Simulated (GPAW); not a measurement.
## Work function of ZrGe2P4 monolayer at several levels

Aim: the work function of both faces of ZrGe2P4 monolayer, and its spread over functionals and bases.

Calculated with GPAW 26.7.0; GPAW, PAW setups; layer in a repeated cell with vacuum, relaxation of atoms and in-plane cell, in the first sound run; inputs show where later runs differ.

### 1. The structure

The cell holds 7 atoms: 4 P, 2 Ge and 1 Zr. Its edges and angles: a = 3.580 Å, b = 3.580 Å, c = 27.143 Å, α = 90.0°, β = 90.0°, γ = 120.0°. Vacuum lies along c.

### 2. Relaxation

The atoms are relaxed first, since the surface dipole, and with it the work function, follows the positions of the outer layers.

The input, run.py:

```python
import json
import numpy as np
from ase import Atoms
from ase.filters import FrechetCellFilter
from ase.optimize import BFGS
from gpaw import GPAW, PW

slab = Atoms(
    ['P', 'Ge', 'P', 'Zr', 'P', 'Ge', 'P'],
    positions=[
        [0.00000, 0.00000, 9.00000],
        [-0.00000, 2.06691, 9.75357],
        [-0.00000, 2.06691, 11.95357],
        [0.00000, 0.00000, 13.57174],
        [-0.00000, 2.06691, 15.18992],
        [-0.00000, 2.06691, 17.38992],
        [0.00000, 0.00000, 18.14349]],
    cell=[[3.58, 0.0, 0.0], [-1.79, 3.10037, 0.0], [0.0, 0.0, 27.1435]],
    pbc=[True, True, True])

slab.calc = GPAW(mode=PW(600), xc='PBE', kpts={'size': (9, 9, 1), 'gamma': True},
                 occupations={'name': 'fermi-dirac', 'width': 0.05}, nbands='200%',
                 convergence={'density': 1e-05}, maxiter=200,
                 symmetry={'tolerance': 1e-3}, txt='slab.txt')
result = {}
# The in-plane cell is free; stress needs a cell that repeats along all three vectors
path = []
opt = BFGS(FrechetCellFilter(slab, mask=[1, 1, 0, 0, 0, 1]), maxstep=0.2)
opt.attach(lambda: path.append((slab.get_potential_energy(), slab.positions.tolist(), slab.get_forces().tolist())))
result['relaxed'] = bool(opt.run(fmax=0.02, steps=45))
result['path'] = path
result['cell'] = slab.cell.tolist()
print('in-plane lattice', slab.cell.cellpar().round(4)[[0, 1, 5]])
energy = slab.get_potential_energy()
fermi = slab.calc.get_fermi_level()
v = slab.calc.get_electrostatic_potential().mean((0, 1)) - fermi
n = slab.calc.get_pseudo_density().mean((0, 1))
L = slab.cell[2, 2]
z = np.arange(len(v)) * L / len(v)
low, high = slab.positions[:, 2].min(), slab.positions[:, 2].max()
below, above = np.interp([low - 6.8, high + 6.8], z, v)
slopes = [np.interp(x, z, np.gradient(v, z)) for x in (low - 6.8, high + 6.8)]
eps = np.array([[slab.calc.get_eigenvalues(k, s) for k in range(len(slab.calc.get_ibz_k_points()))]
                for s in range(slab.calc.get_number_of_spins())]) - fermi
top, bottom = eps[eps < 0].max(), eps[eps > 0].min()
dipole = slab.get_dipole_moment()[2]
print(f'energy {energy:.4f} eV, Fermi level {fermi:.4f} eV, dipole {dipole:.5f} e A')
print(f'potential 6.8 A off the faces, from the Fermi level: lower {below:.4f} eV, upper {above:.4f} eV')
print(f'slope of the potential there: lower {slopes[0]:.5f}, upper {slopes[1]:.5f} eV/A')
print(f'nearest levels on the mesh: {top:.4f} and {bottom:.4f} eV')
print('magnetic moment', round(slab.get_magnetic_moment(), 3))
result.update(energy=energy, fermi=fermi, dipole=dipole, below=below, above=above, slopes=slopes, edges=[top, bottom],
              z=z.tolist(), v=v.tolist(), n=n.tolist(), positions=slab.positions.tolist(),
              forces=slab.get_forces(apply_constraint=False).tolist(), moments=slab.get_magnetic_moments().tolist())
json.dump(result, open('result.json', 'w'))
```

Started as:

```sh
$ OMP_NUM_THREADS=1 OPENBLAS_NUM_THREADS=1 python run.py
```

The log of the run:

```text
Step          Energy          fmax
BFGS:    0      -38.109303        3.446963
BFGS:    1      -38.678897        2.790863
BFGS:    2      -39.613292        0.936668
BFGS:    3      -39.648404        0.685308
BFGS:    4      -39.764833        0.481930
BFGS:    5      -39.804308        0.387857
BFGS:    6      -39.824945        0.284585
BFGS:    7      -39.830078        0.151286
BFGS:    8      -39.831506        0.034414
BFGS:    9      -39.831619        0.007516
in-plane lattice [  3.7364   3.7364 120.    ]
energy -39.8298 eV, Fermi level -0.4709 eV, dipole 0.00148 e A
potential 6.8 A off the faces, from the Fermi level: lower 5.5840 eV, upper 5.5845 eV
slope of the potential there: lower -0.00022, upper -0.00006 eV/A
nearest levels on the mesh: -0.0943 and 0.1356 eV
magnetic moment 0.0
```

The job ended after 19 min (1 thread of Intel Xeon Platinum 8259CL at 2.50GHz (Skylake/Cascade Lake), shared host; peak memory 0.58 GiB).

Numbers from this step:

```yaml
dipole_along_the_normal: 0.001481 e·Å
levels_nearest_the_fermi_level_on_the_mesh: -0.09430, 0.1356 eV from the Fermi level
```

The electrostatic potential energy of an electron (without an applied field's), less the Fermi level, planar mean oscillates, so the rows of the table below give means over windows of 1.78 Å about each position, cut where the curve ends. Its maxima inside the range that stand out by 2 % of the span (Å: eV): 9.2: -9.71, 10.9: 2.59, 12.7: -4.88, 14.4: -4.88, 16.2: 2.59, 18.0: -9.71. Its minima: 8.7: -12.3, 9.7: -13.1, 12.1: -10.2, 13.6: -16.3, 15.0: -10.2, 17.5: -13.1, 18.4: -12.3.

Electrostatic potential energy of an electron (without an applied field's), less the Fermi level, planar mean against z; means over each step:

z (Å), electrostatic potential energy of an electron (without an applied field's), less the Fermi level, planar mean (eV) and a bar from the least value:
```
     0.89        5.6 ##############################
     2.67        5.6 ##############################
     4.45        5.6 ##############################
     6.23        5.5 ##############################
     8.01       -1.9 ################
     9.79       -8.0 ####
    11.57       -3.0 ##############
    13.35      -10.1 
    15.13       -5.0 ##########
    16.91       -4.8 ##########
    18.69       -5.6 #########
    20.47        5.3 #############################
    22.25        5.6 ##############################
    24.03        5.6 ##############################
    25.81        5.6 ##############################
```

The pseudo valence density, planar mean oscillates, so the rows of the table below give means over windows of 1 Å about each position, cut where the curve ends. Its maxima inside the range that stand out by 2 % of the span (Å: e/Å³): 9.2: 0.412, 10.2: 0.219, 13.6: 0.894, 17.0: 0.219, 18.0: 0.412. Its minima: 9.8: 0.0823, 10.9: 0.121, 16.3: 0.121, 17.3: 0.0823.

The pseudo valence density, planar mean by z; means over each step:

z (Å), pseudo valence density, planar mean (e/Å³) and a bar:
```
        5      0.000 
        6      0.001 
        7      0.020 #
        8      0.166 #########
        9      0.332 #################
       10      0.162 ########
       11      0.146 ########
       12      0.260 #############
       13      0.507 ##########################
       14      0.580 ##############################
       15      0.277 ##############
       16      0.156 ########
       17      0.157 ########
       18      0.322 #################
       19      0.193 ##########
       20      0.029 #
       21      0.002 
       22      0.000 
       23      0.000
```

The relaxation lowered the energy of the cell by 1.73 eV (energies extrapolated to zero smearing; the optimiser's log prints free energies). The largest force left on a free atom is 0.0075 eV/Å.

### 3. Plane waves, PBE

With the geometry fixed, the planar mean of the potential gives the vacuum level on each side.

This step: GPAW, PAW setups; slab in vacuum (GPAW 26.7.0).

The cell differs from the one that the last finished run ended in (c 27.143 → 27.749 Å).

Changes to run.py since step 2:

```diff
@@ -3,4 +3,2 @@
 from ase import Atoms
-from ase.filters import FrechetCellFilter
-from ase.optimize import BFGS
 from gpaw import GPAW, PW
@@ -10,25 +8,18 @@
     positions=[
-        [0.00000, 0.00000, 9.00000],
-        [-0.00000, 2.06691, 9.75357],
-        [-0.00000, 2.06691, 11.95357],
-        [0.00000, 0.00000, 13.57174],
-        [-0.00000, 2.06691, 15.18992],
-        [-0.00000, 2.06691, 17.38992],
-        [0.00000, 0.00000, 18.14349]],
-    cell=[[3.58, 0.0, 0.0], [-1.79, 3.10037, 0.0], [0.0, 0.0, 27.1435]],
-    pbc=[True, True, True])
+        [-0.00000, 0.00000, 9.00000],
+        [0.00000, 2.15720, 10.03934],
+        [-0.00000, 2.15720, 12.38629],
+        [-0.00000, -0.00000, 13.87462],
+        [-0.00000, 2.15720, 15.36297],
+        [-0.00000, 2.15720, 17.70991],
+        [0.00000, -0.00000, 18.74926]],
+    cell=[[3.73638, -0.0, 0.0], [-1.86819, 3.2358, 0.0], [0.0, 0.0, 27.7493]],
+    pbc=[True, True, False])
 
-slab.calc = GPAW(mode=PW(600), xc='PBE', kpts={'size': (9, 9, 1), 'gamma': True},
+slab.calc = GPAW(mode=PW(400), xc='PBE', kpts={'size': (9, 9, 1), 'gamma': True},
                  occupations={'name': 'fermi-dirac', 'width': 0.05}, nbands='200%',
                  convergence={'density': 1e-05}, maxiter=200,
+                 poissonsolver={'dipolelayer': 'xy'},
                  symmetry={'tolerance': 1e-3}, txt='slab.txt')
 result = {}
-# The in-plane cell is free; stress needs a cell that repeats along all three vectors
-path = []
-opt = BFGS(FrechetCellFilter(slab, mask=[1, 1, 0, 0, 0, 1]), maxstep=0.2)
-opt.attach(lambda: path.append((slab.get_potential_energy(), slab.positions.tolist(), slab.get_forces().tolist())))
-result['relaxed'] = bool(opt.run(fmax=0.02, steps=45))
-result['path'] = path
-result['cell'] = slab.cell.tolist()
-print('in-plane lattice', slab.cell.cellpar().round(4)[[0, 1, 5]])
 energy = slab.get_potential_energy()
```

The log of the run:

```text
energy -39.7539 eV, Fermi level -0.5827 eV, dipole 0.00079 e A
potential 6.8 A off the faces, from the Fermi level: lower 5.5773 eV, upper 5.5920 eV
slope of the potential there: lower -0.00009, upper 0.00009 eV/A
nearest levels on the mesh: -0.0948 and 0.1358 eV
magnetic moment 0.0
```

Run time: 73 s. Hardware: 1 thread; peak memory 0.27 GiB.

Numbers from this step:

* dipole along the normal: 7.88e-4 e·Å
* levels nearest the Fermi level on the mesh: -0.09480, 0.1358 eV from the Fermi level
* upper work function: 5.592 eV
* lower work function: 5.577 eV

The electrostatic potential energy of an electron (without an applied field's), less the Fermi level, planar mean oscillates, so the rows of the table below give means over windows of 1.73 Å about each position, cut where the curve ends. Its maxima inside the range that stand out by 2 % of the span (Å: eV): 9.5: -9.70, 11.3: 2.60, 13.0: -4.88, 14.7: -4.88, 16.5: 2.61, 18.2: -9.69. Its minima: 9.1: -12.2, 10.0: -13.1, 12.4: -10.1, 13.9: -16.3, 15.4: -10.1, 17.8: -13.1, 18.6: -12.2.

The electrostatic potential energy of an electron (without an applied field's), less the Fermi level, planar mean by z; means over each step:

```tsv
z (Å)	electrostatic potential energy of an electron (without an applied field's), less the Fermi level, planar mean (eV)
0.86	5.58
2.59	5.58
4.32	5.58
6.05	5.56
7.78	2.90
9.51	-10.8
11.24	-0.561
12.97	-8.89
14.70	-9.24
16.43	-0.580
18.16	-10.8
19.89	2.42
21.62	5.57
23.35	5.59
25.08	5.59
26.81	5.59
```

The pseudo valence density, planar mean oscillates, so the rows of the table below give means over windows of 1 Å about each position, cut where the curve ends. Its maxima inside the range that stand out by 2 % of the span (Å: e/Å³): 9.5: 0.413, 10.4: 0.209, 13.9: 0.893, 17.3: 0.209, 18.2: 0.413. Its minima: 10.2: 0.103, 11.1: 0.123, 16.7: 0.123, 17.6: 0.103.

Table of pseudo valence density, planar mean by z; means over each step:

z (Å), pseudo valence density, planar mean (e/Å³) and a bar:
```
        5      0.000 
        6      0.000 
        7      0.009 
        8      0.105 #####
        9      0.297 #############
       10      0.213 #########
       11      0.150 #######
       12      0.221 ##########
       13      0.379 #################
       14      0.686 ##############################
       15      0.318 ##############
       16      0.190 ########
       17      0.160 #######
       18      0.264 ############
       19      0.250 ###########
       20      0.062 ###
       21      0.004 
       22      0.000 
       23      0.000
```

The potential is flat to 9.1e-5 eV/Å where it is read, so the vacuum is wide enough.

### 4. Self-consistent run: xc = "revPBE"

The same geometry under revPBE, to see how far the functional moves the levels against the vacuum.

Changes to run.py since step 3:

```diff
@@ -18,3 +18,3 @@
 
-slab.calc = GPAW(mode=PW(400), xc='PBE', kpts={'size': (9, 9, 1), 'gamma': True},
+slab.calc = GPAW(mode=PW(400), xc='revPBE', kpts={'size': (9, 9, 1), 'gamma': True},
                  occupations={'name': 'fermi-dirac', 'width': 0.05}, nbands='200%',
```

The log of the run:

```text
energy -37.7964 eV, Fermi level -0.5011 eV, dipole 0.00078 e A
potential 6.8 A off the faces, from the Fermi level: lower 5.4933 eV, upper 5.5079 eV
slope of the potential there: lower -0.00009, upper 0.00009 eV/A
nearest levels on the mesh: -0.1152 and 0.1556 eV
magnetic moment 0.0
```

It took 73 s on 1 thread; peak memory 0.27 GiB.

This step gave:

| Property | Result |
| --- | --- |
| dipole along the normal | 7.83e-4 e·Å |
| levels nearest the Fermi level on the mesh | -0.1152, 0.1556 eV from the Fermi level |
| upper work function | 5.508 eV |
| lower work function | 5.493 eV |

The electrostatic potential energy of an electron (without an applied field's), less the Fermi level, planar mean oscillates, so the rows of the table below give means over windows of 1.73 Å about each position, cut where the curve ends. Its maxima inside the range that stand out by 2 % of the span (Å: eV): 9.5: -9.78, 11.3: 2.51, 13.0: -4.95, 14.7: -4.95, 16.5: 2.52, 18.2: -9.77. Its minima: 9.1: -12.3, 10.0: -13.1, 12.4: -10.2, 13.9: -16.4, 15.4: -10.2, 17.8: -13.1, 18.6: -12.3.

The electrostatic potential energy of an electron (without an applied field's), less the Fermi level, planar mean by z; means over each step:

```tsv
z (Å)	electrostatic potential energy of an electron (without an applied field's), less the Fermi level, planar mean (eV)
0.86	5.49
2.59	5.49
4.32	5.49
6.05	5.47
7.78	2.83
9.51	-10.9
11.24	-0.651
12.97	-8.97
14.70	-9.32
16.43	-0.669
18.16	-10.8
19.89	2.35
21.62	5.48
23.35	5.51
25.08	5.51
26.81	5.51
```

The pseudo valence density, planar mean oscillates, so the rows of the table below give means over windows of 1 Å about each position, cut where the curve ends. Its maxima inside the range that stand out by 2 % of the span (Å: e/Å³): 9.5: 0.412, 10.4: 0.208, 13.9: 0.893, 17.3: 0.208, 18.2: 0.412. Its minima: 10.2: 0.103, 11.1: 0.123, 16.7: 0.123, 17.6: 0.103.

The pseudo valence density, planar mean by z; means over each step:

```tsv
z (Å)	pseudo valence density, planar mean (e/Å³)
5	2.8e-5
6	4.6e-4
7	0.00853
8	0.106
9	0.297
10	0.213
11	0.150
12	0.221
13	0.379
14	0.686
15	0.318
16	0.190
17	0.159
18	0.264
19	0.250
20	0.0621
21	0.00415
22	2.3e-4
23	1.4e-5
```

Force by atom:

```tsv
atom	x (eV/Å)	y (eV/Å)	z (eV/Å)	size
P1	0.0000	0.0000	-0.0740	0.0740
Ge2	0.0000	0.0000	-0.0215	0.0215
P3	0.0000	0.0000	-0.0316	0.0316
Zr4	0.0000	0.0000	0.0000	0.0000
P5	0.0000	0.0000	0.0316	0.0316
Ge6	0.0000	0.0000	0.0215	0.0215
P7	0.0000	0.0000	0.0740	0.0740
```

The upper face's work function is 5.508 eV, against 5.592 eV in the first plane-wave PBE run at this geometry.

### 5. Self-consistent run: xc = "LDA"

The same geometry under LDA, to see how far the functional moves the levels against the vacuum.

Changes to run.py since step 4:

```diff
@@ -18,3 +18,3 @@
 
-slab.calc = GPAW(mode=PW(400), xc='revPBE', kpts={'size': (9, 9, 1), 'gamma': True},
+slab.calc = GPAW(mode=PW(400), xc='LDA', kpts={'size': (9, 9, 1), 'gamma': True},
                  occupations={'name': 'fermi-dirac', 'width': 0.05}, nbands='200%',
```

The log of the run:

```text
energy -44.0977 eV, Fermi level -0.8130 eV, dipole 0.00081 e A
potential 6.8 A off the faces, from the Fermi level: lower 5.7804 eV, upper 5.7951 eV
slope of the potential there: lower -0.00009, upper 0.00009 eV/A
nearest levels on the mesh: -0.0392 and 0.0816 eV
magnetic moment 0.0
```

It took 69 s on 1 thread; peak memory 0.27 GiB.

Numbers from this step:

```
dipole along the normal                    : 8.05e-4 e·Å
levels nearest the Fermi level on the mesh : -0.03919, 0.08159 eV from the Fermi level
upper work function                        : 5.795 eV
lower work function                        : 5.780 eV
```

The upper face's work function is 5.795 eV, against 5.592 eV in the first plane-wave PBE run at this geometry.

### 6. OptPBE vdW: xc = "optPBE-vdW"

The same geometry under optPBE-vdW, to see how far the functional moves the levels against the vacuum (the van der Waals functionals take revPBE setups).

Changes to run.py since step 5:

```diff
@@ -18,3 +18,3 @@
 
-slab.calc = GPAW(mode=PW(400), xc='LDA', kpts={'size': (9, 9, 1), 'gamma': True},
+slab.calc = GPAW(mode=PW(400), xc='optPBE-vdW', kpts={'size': (9, 9, 1), 'gamma': True},
                  occupations={'name': 'fermi-dirac', 'width': 0.05}, nbands='200%',
```

The log of the run:

```text
energy -97.1432 eV, Fermi level -0.6917 eV, dipole 0.00078 e A
potential 6.8 A off the faces, from the Fermi level: lower 5.7700 eV, upper 5.7846 eV
slope of the potential there: lower -0.00009, upper 0.00009 eV/A
nearest levels on the mesh: -0.1346 and 0.1718 eV
magnetic moment 0.0
```

Run time: 98 s. Hardware: 1 thread; peak memory 0.48 GiB.

Numbers from this step:

```yaml
dipole_along_the_normal: 7.83e-4 e·Å
levels_nearest_the_fermi_level_on_the_mesh: -0.1346, 0.1718 eV from the Fermi level
upper_work_function: 5.785 eV
lower_work_function: 5.770 eV
```

The electrostatic potential energy of an electron (without an applied field's), less the Fermi level, planar mean oscillates, so the rows of the table below give means over windows of 1.73 Å about each position, cut where the curve ends. Its maxima inside the range that stand out by 2 % of the span (Å: eV): 9.5: -9.66, 11.3: 2.58, 13.0: -4.88, 14.7: -4.88, 16.5: 2.58, 18.2: -9.65. Its minima: 9.1: -12.2, 10.0: -13.0, 12.4: -10.1, 13.9: -16.3, 15.4: -10.1, 17.8: -13.0, 18.6: -12.2.

Electrostatic potential energy of an electron (without an applied field's), less the Fermi level, planar mean against z; means over each step:

```tsv
z (Å)	electrostatic potential energy of an electron (without an applied field's), less the Fermi level, planar mean (eV)
0.86	5.77
2.59	5.77
4.32	5.77
6.05	5.74
7.78	3.01
9.51	-10.8
11.24	-0.573
12.97	-8.90
14.70	-9.25
16.43	-0.591
18.16	-10.7
19.89	2.52
21.62	5.75
23.35	5.78
25.08	5.78
26.81	5.78
```

The upper face's work function is 5.785 eV, against 5.592 eV in the first plane-wave PBE run at this geometry.

(Continued in part 2 of 2.)

[Logs are printed without paths, hosts, clocks, repeated set-up lines and the standing remarks that a program may print on its own settings, such as how far it seeks lower states.]

[Hosts, paths, dates, database ids (printed as entryN), source tags and the programs' standing remarks are cut or masked in the printed files.]
